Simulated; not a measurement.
# The 1T-CrSSe monolayer under a gate, part 3 of 4

How does the 1T-CrSSe monolayer take up charge from its gate?

Plane-wave DFT, PBE-D3(BJ), built-in PAW.

So far. Step 8 (Gated layer, added electrons -11×10¹³ per cm²): Against the uncharged case this takes -8.12 V.

**9. Gated layer, added electrons 2×10¹³ per cm²**

Contents of input.yaml:

```yaml
crystal:
  lattice:
    - [3.336312809, 0.0, 0.0]
    - [-1.6681564045, 2.8893316476, 0.0]
    - [0.0, 0.0, 35.9760367365]
  atoms:
    - { symbol: Se, position: [0.6666666667, 0.3333333333, 0.4600284384], spin: -0.17 }
    - { symbol: Cr, position: [0.0, 0.0, 0.504902633], spin: 2.17 }
    - { symbol: S, position: [0.3333333333, 0.6666666667, 0.5399715616], spin: -0.1 }
  periodic: [true, true, false]
  symmetry: { detect: true }
magnetization:
  spin_polarized: true
total_charge: -0.019279
kpoints:
  mp_grid: { grid: [54, 54, 1] }
  band_path:
    path: [[0, 0, 0], [0.5, 0, 0], [0.33333333, 0.33333333, 0], [0, 0, 0]]
    npoints: 16
hamiltonian:
  xc: pbe
  dispersion: d3bj
scf:
  occupations: { method: fermi_dirac, width: 0.02585 }
  convergence: { dr2_threshold: 1.0e-10 }
output:
  forces: true
  eigenvalues: true
  dos: { projected: true, e_range: [-3, 3], de: 0.01 }
  write_potential: true
  write_density: true
  volumetric_format: npy
  elf: true
external_charges:
  - { charge: 0, barrier: 10, axis: 3, height: 22.926, sigma: 0.25 }
  - { charge: 0.019279, axis: 3, height: 24.426, sigma: 0.5 }
```

On the command line:

```sh
$ dft run input.yaml --threads 8 --pin off --max-ram 12288MiB --backend cpu --events-out ev --progress --plain --runs-dir out
```

Numbers of over 12 decimals in the logs are rounded to 6 here.

Output:

```text
[...]
Crystal: 3 atoms, lattice volume = 346.799 Å³
Basis set: ecut = 420 eV, 6841 PW (Γ), exchange–correlation on 48×48×486 points (8 copies of the dense FFT grid, shifted against one another)
Bands: 24, of which v1, the nominal top of the filled ones, is band 18 counted from 1 (17 counted from 0)
Symmetry: 6 space group operations
[...]
k-point 0 ↑: bands = [... 14 lower, -6.5575, -6.0847, -6.0847, -5.2221, -3.9680, -3.9680, -1.7439, -1.7439, ... 2 higher]
  k-point 1 ↑: bands = [... 14 lower, -6.5488, -6.0895, -6.0891, -5.2280, -3.9808, -3.9678, -1.7707, -1.7492, ... 2 higher]
  k-point 2 ↑: bands = [... 14 lower, -6.5247, -6.1040, -6.1023, -5.2458, -4.0174, -3.9677, -1.8474, -1.7647, ... 2 higher]
  k-point 270 ↓: bands = [... 14 lower, -7.8957, -7.1041, -7.0964, -3.0708, -2.8867, -2.8068, -1.9707, -1.5960, ... 2 higher]
[key lines of the parts left out:]
SCF converged after 15 iterations
Magnetization: 2.1680 μB (19.0936 up, 16.9257 down)
Free energy (F): -9751.270943 eV
Fermi energy:    -4.851129 eV
```

Wall time 74 s (8 threads of Intel Xeon 6975P-C (Granite Rapids), shared host); peak memory 3.5 GiB.

The density of states has structure finer than the step of the table below, so its rows give means over 0.1 eV, whole bins alone (the curve runs from -3 to 1.99 eV). Peaks (eV: height): total -2.61: 4.57, -2.43: 7.79, -2.05: 4.42, -1.32: 4.62, -0.70: 5.19, -0.10: 6.52, 1.86: 5.84; up -2.11: 2.80, -1.59: 3.10, -1.32: 3.33, -0.86: 3.17, -0.70: 4.82, -0.40: 4.16, -0.10: 6.34; down -2.55: 2.92, -2.43: 6.88, -2.05: 2.93, -1.06: 3.55, 1.33: 2.86, 1.86: 4.36.

Density of states against energy, zero at the Fermi level; means over each step; values in states/eV a cell:

```csv
energy (eV),total,up,down
-2.9,2.37,0.351,2.02
-2.8,2.37,0.211,2.16
-2.7,2.69,0.582,2.11
-2.6,3.73,1.46,2.27
-2.5,3.07,0.943,2.13
-2.4,3.31,0.932,2.38
-2.3,2.29,1.04,1.25
-2.2,2.44,1.34,1.10
-2.1,3.30,1.99,1.31
-2.0,3.11,1.37,1.74
-1.9,2.53,1.30,1.23
-1.8,2.44,1.32,1.12
-1.7,2.58,1.52,1.06
-1.6,3.16,2.07,1.09
-1.5,2.64,1.51,1.13
-1.4,2.63,1.44,1.19
-1.3,4.00,2.64,1.35
-1.2,1.76,0.324,1.44
-1.1,2.37,0.452,1.92
-1.0,1.79,0.947,0.842
-0.9,2.44,1.88,0.556
-0.8,2.54,2.11,0.439
-0.7,3.77,3.40,0.370
-0.6,1.14,0.822,0.321
-0.5,0.855,0.571,0.283
-0.4,2.65,2.40,0.253
-0.3,1.93,1.71,0.226
-0.2,1.92,1.71,0.203
-0.1,3.73,3.55,0.183
0.0,2.60,2.43,0.164
0.1,1.61,1.46,0.147
0.2,1.23,1.10,0.130
0.3,1.08,0.965,0.114
0.4,1.01,0.916,0.0974
0.5,0.947,0.865,0.0814
0.6,0.846,0.752,0.0936
0.7,1.24,0.638,0.605
0.8,1.34,0.675,0.668
0.9,1.32,0.566,0.752
1.0,0.870,0,0.870
1.1,1.13,0,1.13
1.2,1.77,0,1.77
1.3,2.23,0,2.23
1.4,1.00,0,1.00
1.5,0.656,0,0.656
1.6,1.42,0.828,0.595
1.7,2.33,1.36,0.972
1.8,2.79,1.01,1.78
1.9,4.91,1.76,3.14
```

Against the uncharged case this takes +1.45 V.

**10. Gated layer, added electrons 6×10¹³ per cm²**

Changes to input.yaml since step 9:

```diff
@@ -13,3 +13,3 @@
   spin_polarized: true
-total_charge: -0.019279
+total_charge: -0.057838
 kpoints:
@@ -35,2 +35,2 @@
   - { charge: 0, barrier: 10, axis: 3, height: 22.926, sigma: 0.25 }
-  - { charge: 0.019279, axis: 3, height: 24.426, sigma: 0.5 }
+  - { charge: 0.057838, axis: 3, height: 24.426, sigma: 0.5 }
```

Output:

```text
[...]
Crystal: 3 atoms, lattice volume = 346.799 Å³
Basis set: ecut = 420 eV, 6841 PW (Γ), exchange–correlation on 48×48×486 points (8 copies of the dense FFT grid, shifted against one another)
Bands: 24, of which v1, the nominal top of the filled ones, is band 18 counted from 1 (17 counted from 0)
Symmetry: 6 space group operations
[...]
k-point 0 ↑: bands = [... 14 lower, -5.1587, -4.6602, -4.6602, -3.8713, -2.5585, -2.5585, -0.3296, -0.3296, ... 2 higher]
  k-point 1 ↑: bands = [... 14 lower, -5.1496, -4.6650, -4.6647, -3.8768, -2.5720, -2.5583, -0.3567, -0.3350, ... 2 higher]
  k-point 2 ↑: bands = [... 14 lower, -5.1243, -4.6797, -4.6779, -3.8933, -2.6105, -2.5580, -0.4342, -0.3506, ... 2 higher]
  k-point 270 ↓: bands = [... 14 lower, -6.4931, -5.7356, -5.6713, -1.6211, -1.4399, -1.3650, -0.5395, -0.1899, ... 2 higher]
[key lines of the parts left out:]
SCF converged after 14 iterations
Magnetization: 2.2063 μB (19.1320 up, 16.9258 down)
Free energy (F): -9751.386907 eV
Fermi energy:    -3.423472 eV
```

Elapsed: 71 s, on 8 threads; peak memory 3.5 GiB.

Against the uncharged case this takes +4.31 V.

**11. The series together**

This step: plane-wave DFT, PBE-D3(BJ), built-in PAW; charging by gates.

The potential behind each gate is read from every run and counted from the uncharged case.

Voltage on the gate against the layer's Fermi level, from the uncharged case. The gate voltage by added electrons:

```csv
added electrons (10¹³ per cm²),gate voltage (V)
-11.00,-8.12
-7.00,-5.14
-4.00,-2.93
-2.00,-1.46
-1.00,-0.728
0.00,0
2.00,1.45
6.00,4.31
```

Charge step over voltage step between neighbouring densities. Table of total capacitance by added electrons:

```csv
added electrons (10¹³ per cm²),total capacitance (µF/cm²)
-9.00,2.15
-5.50,2.17
-3.00,2.18
-1.50,2.19
-0.50,2.20
1.00,2.21
4.00,2.24
```

Work function of the face away from the gate. The work function of the far face by added electrons:

```csv
added electrons (1e13 /cm²),work function of the far face (eV)
-11.00,5.46
-7.00,5.46
-4.00,5.46
-2.00,5.46
-1.00,5.46
0.00,5.46
2.00,5.47
6.00,5.47
```

Total moment against added electrons:

```csv
added electrons (1e13 /cm²),total moment (μB)
-11.00,2.04
-7.00,2.08
-4.00,2.11
-2.00,2.13
-1.00,2.14
0.00,2.15
2.00,2.17
6.00,2.21
```

By hand: 10¹³ electrons per cm² are 0.001 e/Å², which by Gauss's law end a field of 0.181 V/Å. At 11×10¹³ holes per cm² the field towards a gate is 1.990 V/Å, which over the 5 Å from the outer atoms would drop 9.95 V; the run needs 8.12 V.

**12. Relaxing the charged layer, added electrons 6×10¹³ per cm²**

This step: plane-wave DFT, PBE-D3(BJ), built-in PAW.

The charged layer is pulled towards the gate and its bonds change, so the atoms are relaxed with one height held.

input.yaml, the sections that differ from step 10:

```yaml
kpoints:
  mp_grid: { grid: [18, 18, 1] }
scf:
  occupations: { method: fermi_dirac, width: 0.05 }
  convergence: { dr2_threshold: 1.0e-09 }
relax:
  f_tol: 0.003
  max_steps: 50
  constraints: [{ site: 1, fix: z }]
output:
  write_potential: true
  write_density: true
  volumetric_format: npy
# crystal, magnetization, total_charge, hamiltonian, external_charges: as in step 10
```

Output:

```text
[...]
Crystal: 3 atoms, lattice volume = 346.799 Å³
Basis set: ecut = 420 eV, 6841 PW (Γ), exchange–correlation on 48×48×486 points (8 copies of the dense FFT grid, shifted against one another)
Bands: 24, of which v1, the nominal top of the filled ones, is band 18 counted from 1 (17 counted from 0)
Symmetry: 6 space group operations
[...]
k-points: 37 of 324 (time reversal used)
[...]
Starting moments: Σ|m| = 2.44 μB on 3 of 3 sites
[...]
SCF iter   1: F=—  HF=-9751.232140 eV  |F-HF|=—  |Δ(HF+E_count)|=         —  Δρ=2.07e-2 (↑2.07e-2 ↓1.79e-2)  dr2=5.21e0  dr2_m=5.48e-2  M=1.751 μB ∫|m|=2.125 μB  β_m=0.30  ethr=3.10e-3  ⟨swp⟩=16.8  Hψ=15141  notcnv=0
[...]
SCF iter  12: F=-9751.394843 eV  HF=-9751.394843 eV  |F-HF|=8.80e-10  |Δ(HF+E_count)|=   5.95e-9  Δρ=1.53e-7 (↑1.53e-7 ↓1.10e-7)  dr2=3.62e-10  dr2_m=7.43e-12  M=2.212 μB ∫|m|=2.915 μB  ethr=1.32e-12  ⟨swp⟩=7.9  Hψ=12107  notcnv=0
SCF 1 converged in 12 iterations: F = -9751.394843 eV  dr2 = 3.62e-10
[...]
relax step   1: F+E_penalty+E_count = -9751.39484305 eV  Δ(F+E_penalty+E_count) = +0.000e0 eV  max|allowed force component| = 1.135e-1 eV/Å  Δτ_max = 0.0000 Å  (12 SCF iters, accepted)
[...]
SCF iter   8: F=-9751.395459 eV  HF=-9751.395459 eV  |F-HF|=6.78e-10  |Δ(HF+E_count)|=   5.48e-9  Δρ=1.38e-7 (↑1.38e-7 ↓9.65e-8)  dr2=3.29e-10  dr2_m=2.12e-12  M=2.213 μB ∫|m|=2.924 μB  ethr=1.23e-12  ⟨swp⟩=8.1  Hψ=11981  notcnv=0
SCF 2 converged in 8 iterations: F = -9751.395459 eV  dr2 = 3.29e-10
relax step   2: F+E_penalty+E_count = -9751.39545857 eV  Δ(F+E_penalty+E_count) = -6.155e-4 eV  max|allowed force component| = 4.103e-2 eV/Å  Δτ_max = 0.0079 Å  (8 SCF iters, accepted)
SCF iter   1: F=—  HF=-9751.395555 eV  |F-HF|=—  |Δ(HF+E_count)|=         —  Δρ=7.34e-5 (↑7.34e-5 ↓5.53e-5)  dr2=8.79e-5  dr2_m=6.55e-6  M=2.213 μB ∫|m|=2.927 μB  β_m=0.65  ethr=1.96e-6  ⟨swp⟩=2.2  Hψ=3878  notcnv=0  defer=72
[...]
SCF iter   8: F=-9751.395593 eV  HF=-9751.395593 eV  |F-HF|=5.53e-10  |Δ(HF+E_count)|=   1.10e-9  Δρ=4.30e-8 (↑4.30e-8 ↓1.86e-8)  dr2=6.68e-12  dr2_m=1.43e-12  M=2.213 μB ∫|m|=2.927 μB  ethr=1.00e-12  ⟨swp⟩=8.0  Hψ=11193  notcnv=0
SCF 3 converged in 8 iterations: F = -9751.395593 eV  dr2 = 6.68e-12
relax step   3: F+E_penalty+E_count = -9751.39559295 eV  Δ(F+E_penalty+E_count) = -1.344e-4 eV  max|allowed force component| = 1.429e-2 eV/Å  Δτ_max = 0.0047 Å  (8 SCF iters, accepted)
SCF iter   1: F=—  HF=-9751.395588 eV  |F-HF|=—  |Δ(HF+E_count)|=         —  Δρ=4.44e-5 (↑3.47e-5 ↓4.44e-5)  dr2=1.34e-5  dr2_m=3.00e-6  M=2.213 μB ∫|m|=2.926 μB  β_m=0.65  ethr=6.81e-7  ⟨swp⟩=2.2  Hψ=3789  notcnv=0  defer=72
[...]
SCF iter   7: F=-9751.395612 eV  HF=-9751.395612 eV  |F-HF|=7.84e-10  |Δ(HF+E_count)|=   1.27e-9  Δρ=3.73e-8 (↑3.73e-8 ↓3.18e-8)  dr2=1.37e-11  dr2_m=1.45e-12  M=2.212 μB ∫|m|=2.926 μB  ethr=1.00e-12  ⟨swp⟩=7.5  Hψ=11090  notcnv=0
SCF 4 converged in 7 iterations: F = -9751.395612 eV  dr2 = 1.37e-11
relax step   4: F+E_penalty+E_count = -9751.39561245 eV  Δ(F+E_penalty+E_count) = -1.950e-5 eV  max|allowed force component| = 4.307e-4 eV/Å  Δτ_max = 0.0024 Å  (7 SCF iters, accepted)
[...]
the band table was solved once a step of the walk had ended and its energy, with any forces and stress, was formed, with the checks that follow a solve (14324 applications of the Hamiltonian). They found nothing against the state; the energy, forces and stress were not computed again (output.eigenvalues in the input reference)
[...]
SCF converged after 7 iterations
Magnetization: 2.2125 μB (19.1352 up, 16.9227 down)
Absolute magnetization: 2.9156 μB (∫|ρ↑−ρ↓|, with the PAW one-centre terms)
[...]
Per-site moments (μB) at R_I (Å): [(-0.158524, 1.036397), (2.223337, 0.952968), (-0.091297, 0.952968)]
Free energy (F): -9751.395612 eV
[...]
Internal energy: -9751.376361 eV  (E = F + TS)
E sigma→0 (E₀):  -9751.385987 eV
Entropy (-TS):   -0.019252 eV (-6.417 meV/atom)
Fermi energy:    -3.428891 eV
[...]
--- Forces (eV/Å), atoms and charges each counted from 1 ---
  atom   1  Se    -0.00000000     0.00000000    -0.00043072
  atom   2  Cr    -0.00000000    -0.00000000     0.02354844
  atom   3  S      0.00000000    -0.00000000     0.00012154
  external charge   1     0.00000000     0.00000000     0.00815430
  external charge   2     0.00000000     0.00000000    -0.03139440
  max |Σ_I F_I| component, the external charges' with the atoms': 8.38e-7 eV/Å
--- Band table (eV; the first three rows and the last of 74) ---
  k-point 0 ↑: bands = [... 14 lower, -5.1688, -4.6703, -4.6703, -3.9223, -2.5777, -2.5777, -0.3636, -0.3636, ... 2 higher]
  k-point 1 ↑: bands = [... 14 lower, -5.0974, -4.7147, -4.7094, -3.9693, -2.6897, -2.5775, -0.5863, -0.4090, ... 2 higher]
  k-point 2 ↑: bands = [... 14 lower, -5.0643, -4.8099, -4.8088, -4.0860, -2.9115, -2.5953, -1.0673, -0.5193, ... 2 higher]
  k-point 36 ↓: bands = [... 14 lower, -6.5037, -5.7509, -5.6809, -1.6167, -1.4424, -1.3779, -0.5616, -0.2275, ... 2 higher]
--- Relaxed structure (4 steps of the walk, 4 accepted, 0 SCFs on fresh bases) ---
  F+E_penalty+E_count = -9751.39561245 eV   max|allowed force component| = 4.307e-4 eV/Å
  cell:  # Å, volume = 346.7987 Å³
    - [3.336313, 0.0, 0.0]
    - [-1.668156, 2.889332, 0.0]
    - [0.0, 0.0, 35.9760367365]
  atoms:
    - { symbol: Se, position: [0.666667, 0.333333, 0.460063] }
    - { symbol: Cr, position: [-2.488955005216186e-19, 0, 0.504902633] }
    - { symbol: S, position: [0.333333, 0.666667, 0.540356] }
```

It took 25 s on 8 threads; peak memory 1.2 GiB.

Step by step:

```csv
step,energy less that of the first step (eV),largest force component (eV/Å)
1,0.0000,0.1135
2,-0.0006,0.0410
3,-0.0007,0.0143
4,-0.0008,0.0004
```

Forces are held to the 6 operations that the run works with; a distortion that breaks them can't arise in this run.

The atoms that moved most (Å):

```csv
atom,dx,dy,dz,length
S3,0.000,0.000,0.014,0.014
```

The relaxed structure:

```cif
data_structure
_symmetry_space_group_name_H-M 'P 1'
_symmetry_Int_Tables_number 1
_cell_length_a 3.3363
_cell_length_b 3.3363
_cell_length_c 35.9760
_cell_angle_alpha 90.000
_cell_angle_beta 90.000
_cell_angle_gamma 120.000
_cell_volume 346.80
loop_
_atom_site_label
_atom_site_type_symbol
_atom_site_fract_x
_atom_site_fract_y
_atom_site_fract_z
_atom_site_occupancy
Se1 Se 0.66667 0.33333 0.46006 1
Cr2 Cr 0.00000 0.00000 0.50490 1
S3 S 0.33333 0.66667 0.54036 1
```

This step gave:

```yaml
energy_at_zero_smearing: -9751.3860 eV
total_moment: 2.212 μB
site_moments: -0.1585, 2.223, -0.09130 μB
potential_beyond_the_upper_barrier_and_gate_less_the_barrier_from_the_fermi_level: 1.403 eV
```

The relaxation took 4 steps and lowered the energy by 7.7e-4 eV; the largest force on the free atoms ends at 4.3e-4 eV/Å.

**13. Relaxing the charged layer, added electrons 2×10¹³ per cm²**

Changes to input.yaml since step 12:

```diff
@@ -13,3 +13,3 @@
   spin_polarized: true
-total_charge: -0.057838
+total_charge: -0.019279
 kpoints:
@@ -28,3 +28,3 @@
   - { charge: 0, barrier: 10, axis: 3, height: 22.926, sigma: 0.25 }
-  - { charge: 0.057838, axis: 3, height: 24.426, sigma: 0.5 }
+  - { charge: 0.019279, axis: 3, height: 24.426, sigma: 0.5 }
 output:
```

Output:

```text
[...]
Crystal: 3 atoms, lattice volume = 346.799 Å³
Basis set: ecut = 420 eV, 6841 PW (Γ), exchange–correlation on 48×48×486 points (8 copies of the dense FFT grid, shifted against one another)
Bands: 24, of which v1, the nominal top of the filled ones, is band 18 counted from 1 (17 counted from 0)
Symmetry: 6 space group operations
[...]
k-points: 37 of 324 (time reversal used)
[...]
Starting moments: Σ|m| = 2.44 μB on 3 of 3 sites
[...]
SCF iter   1: F=—  HF=-9751.176338 eV  |F-HF|=—  |Δ(HF+E_count)|=         —  Δρ=2.07e-2 (↑2.07e-2 ↓1.79e-2)  dr2=5.25e0  dr2_m=5.46e-2  M=1.748 μB ∫|m|=2.127 μB  β_m=0.30  ethr=3.10e-3  ⟨swp⟩=16.7  Hψ=15741  notcnv=0
[...]
SCF iter  12: F=-9751.279164 eV  HF=-9751.279164 eV  |F-HF|=3.49e-10  |Δ(HF+E_count)|=   6.22e-9  Δρ=2.41e-7 (↑2.41e-7 ↓1.43e-7)  dr2=6.40e-10  dr2_m=1.99e-11  M=2.173 μB ∫|m|=2.892 μB  ethr=2.74e-12  ⟨swp⟩=8.1  Hψ=12569  notcnv=0
SCF 1 converged in 12 iterations: F = -9751.279164 eV  dr2 = 6.40e-10
[...]
relax step   1: F+E_penalty+E_count = -9751.27916365 eV  Δ(F+E_penalty+E_count) = +0.000e0 eV  max|allowed force component| = 3.528e-2 eV/Å  Δτ_max = 0.0000 Å  (12 SCF iters, accepted)
[...]
SCF iter   7: F=-9751.279249 eV  HF=-9751.279249 eV  |F-HF|=2.98e-10  |Δ(HF+E_count)|=   1.20e-8  Δρ=7.11e-8 (↑4.41e-8 ↓7.11e-8)  dr2=8.34e-11  dr2_m=2.04e-12  M=2.174 μB ∫|m|=2.897 μB  ethr=2.01e-12  ⟨swp⟩=8.4  Hψ=12326  notcnv=0
SCF 2 converged in 7 iterations: F = -9751.279249 eV  dr2 = 8.34e-11
relax step   2: F+E_penalty+E_count = -9751.27924863 eV  Δ(F+E_penalty+E_count) = -8.498e-5 eV  max|allowed force component| = 8.172e-3 eV/Å  Δτ_max = 0.0031 Å  (7 SCF iters, accepted)
SCF iter   1: F=—  HF=-9751.279225 eV  |F-HF|=—  |Δ(HF+E_count)|=         —  Δρ=1.09e-5 (↑1.09e-5 ↓1.02e-5)  dr2=2.54e-6  dr2_m=1.61e-7  M=2.174 μB ∫|m|=2.897 μB  β_m=0.65  ethr=2.34e-8  ⟨swp⟩=3.1  Hψ=4098  notcnv=0  defer=71
[...]
SCF iter   6: F=-9751.279254 eV  HF=-9751.279254 eV  |F-HF|=1.45e-9  |Δ(HF+E_count)|=   7.82e-9  Δρ=8.32e-8 (↑6.02e-8 ↓8.32e-8)  dr2=8.64e-11  dr2_m=2.85e-12  M=2.174 μB ∫|m|=2.897 μB  ethr=1.06e-12  ⟨swp⟩=8.3  Hψ=11587  notcnv=0
SCF 3 converged in 6 iterations: F = -9751.279254 eV  dr2 = 8.64e-11
relax step   3: F+E_penalty+E_count = -9751.27925414 eV  Δ(F+E_penalty+E_count) = -5.506e-6 eV  max|allowed force component| = 3.045e-3 eV/Å  Δτ_max = 0.0007 Å  (6 SCF iters, accepted)
SCF iter   1: F=—  HF=-9751.279229 eV  |F-HF|=—  |Δ(HF+E_count)|=         —  Δρ=9.10e-6 (↑8.14e-6 ↓9.10e-6)  dr2=1.37e-6  dr2_m=1.16e-7  M=2.174 μB ∫|m|=2.897 μB  β_m=0.65  ethr=4.45e-8  ⟨swp⟩=2.1  Hψ=3552  notcnv=0  defer=71
[...]
SCF iter   6: F=-9751.279255 eV  HF=-9751.279255 eV  |F-HF|=7.71e-10  |Δ(HF+E_count)|=   4.54e-9  Δρ=4.31e-8 (↑3.10e-8 ↓4.31e-8)  dr2=3.46e-11  dr2_m=1.33e-12  M=2.174 μB ∫|m|=2.897 μB  ethr=1.00e-12  ⟨swp⟩=8.0  Hψ=11624  notcnv=0
SCF 4 converged in 6 iterations: F = -9751.279255 eV  dr2 = 3.46e-11
relax step   4: F+E_penalty+E_count = -9751.27925545 eV  Δ(F+E_penalty+E_count) = -1.309e-6 eV  max|allowed force component| = 2.837e-5 eV/Å  Δτ_max = 0.0005 Å  (6 SCF iters, accepted)
[...]
solved again in the potential of the output density, not every published eigenvalue holds within its bar: in spin ↑, 7 eigenvalues moved, the lowest at band 23; the one that moved furthest (k=11, band 23), published at 1.277 eV, moved by -0.0019 eV, against a bar of 0.0014 eV; in spin ↓, 9 eigenvalues moved, the lowest at band 23; the one that moved furthest (k=11, band 23), published at 1.304 eV, moved by -0.0023 eV [...]
[...]
SCF converged after 6 iterations
Magnetization: 2.1742 μB (19.0967 up, 16.9225 down)
Absolute magnetization: 2.8868 μB (∫|ρ↑−ρ↓|, with the PAW one-centre terms)
[...]
Per-site moments (μB) at R_I (Å): [(-0.161359, 1.037315), (2.194669, 0.950662), (-0.091367, 0.950662)]
Free energy (F): -9751.279255 eV
[...]
Internal energy: -9751.259763 eV  (E = F + TS)
E sigma→0 (E₀):  -9751.269509 eV
Entropy (-TS):   -0.019492 eV (-6.497 meV/atom)
Fermi energy:    -4.846388 eV
[...]
--- Forces (eV/Å), atoms and charges each counted from 1 ---
  atom   1  Se     0.00000000     0.00000000     0.00002837
  atom   2  Cr    -0.00000000    -0.00000000    -0.00149780
  atom   3  S     -0.00000000    -0.00000000    -0.00001489
  external charge   1     0.00000000     0.00000000     0.00497259
  external charge   2     0.00000000     0.00000000    -0.00348801
  max |Σ_I F_I| component, the external charges' with the atoms': 2.57e-7 eV/Å
--- Band table (eV; the first three rows and the last of 74) ---
  k-point 0 ↑: bands = [... 14 lower, -6.5663, -6.0888, -6.0888, -5.2377, -3.9712, -3.9712, -1.7588, -1.7588, ... 2 higher]
  k-point 1 ↑: bands = [... 14 lower, -6.4989, -6.1327, -6.1273, -5.2900, -4.0770, -3.9718, -1.9795, -1.8043, ... 2 higher]
  k-point 2 ↑: bands = [... 14 lower, -6.4719, -6.2256, -6.2255, -5.4228, -4.2860, -3.9916, -2.4544, -1.9147, ... 2 higher]
  k-point 36 ↓: bands = [... 14 lower, -7.8977, -7.1062, -7.1003, -3.0704, -2.8933, -2.8171, -1.9796, -1.6097, ... 2 higher]
--- Relaxed structure (4 steps of the walk, 4 accepted, 0 SCFs on fresh bases) ---
  F+E_penalty+E_count = -9751.27925545 eV   max|allowed force component| = 2.837e-5 eV/Å
  cell:  # Å, volume = 346.7987 Å³
    - [3.336313, 0.0, 0.0]
    - [-1.668156, 2.889332, 0.0]
    - [0.0, 0.0, 35.9760367365]
  atoms:
    - { symbol: Se, position: [0.666667, 0.333333, 0.459967] }
    - { symbol: Cr, position: [0, 0, 0.504902633] }
    - { symbol: S, position: [0.333333, 0.666667, 0.540074] }
```

The job ended after 25 s (8 threads; peak memory 1.2 GiB).

No atom moved by 0.005 Å in the relaxation.

This step gave:

| Property | Result |
| --- | --- |
| energy at zero smearing | -9751.2695 eV |
| total moment | 2.174 μB |
| site moments | -0.1614, 2.195, -0.09137 μB |
| potential beyond the upper barrier and gate, less the barrier, from the Fermi level | 4.236 eV |

The relaxation took 4 steps and lowered the energy by 9.2e-5 eV; the largest force on the free atoms ends at 2.8e-5 eV/Å.

(Continued in part 4 of 4.)

[Logs are printed without paths, hosts, clocks, repeated set-up lines and the standing remarks that a program may print on its own settings, such as how far it seeks lower states.]

[Hosts, paths, dates, database ids (printed as entryN), source tags and the programs' standing remarks are cut or masked in the printed files.]

[Maps of the electrostatic potential energy from the program leave out the sawtooth potential of an applied field or a dipole correction, so their vacuum need not be flat; planar profiles and work functions include it.]

[The density of states shown here was stored with 400 of the rows of the run's finer table, so its peaks can read low, often by over a quarter, or be missed, and its means over a window can be off by a tenth or more.]
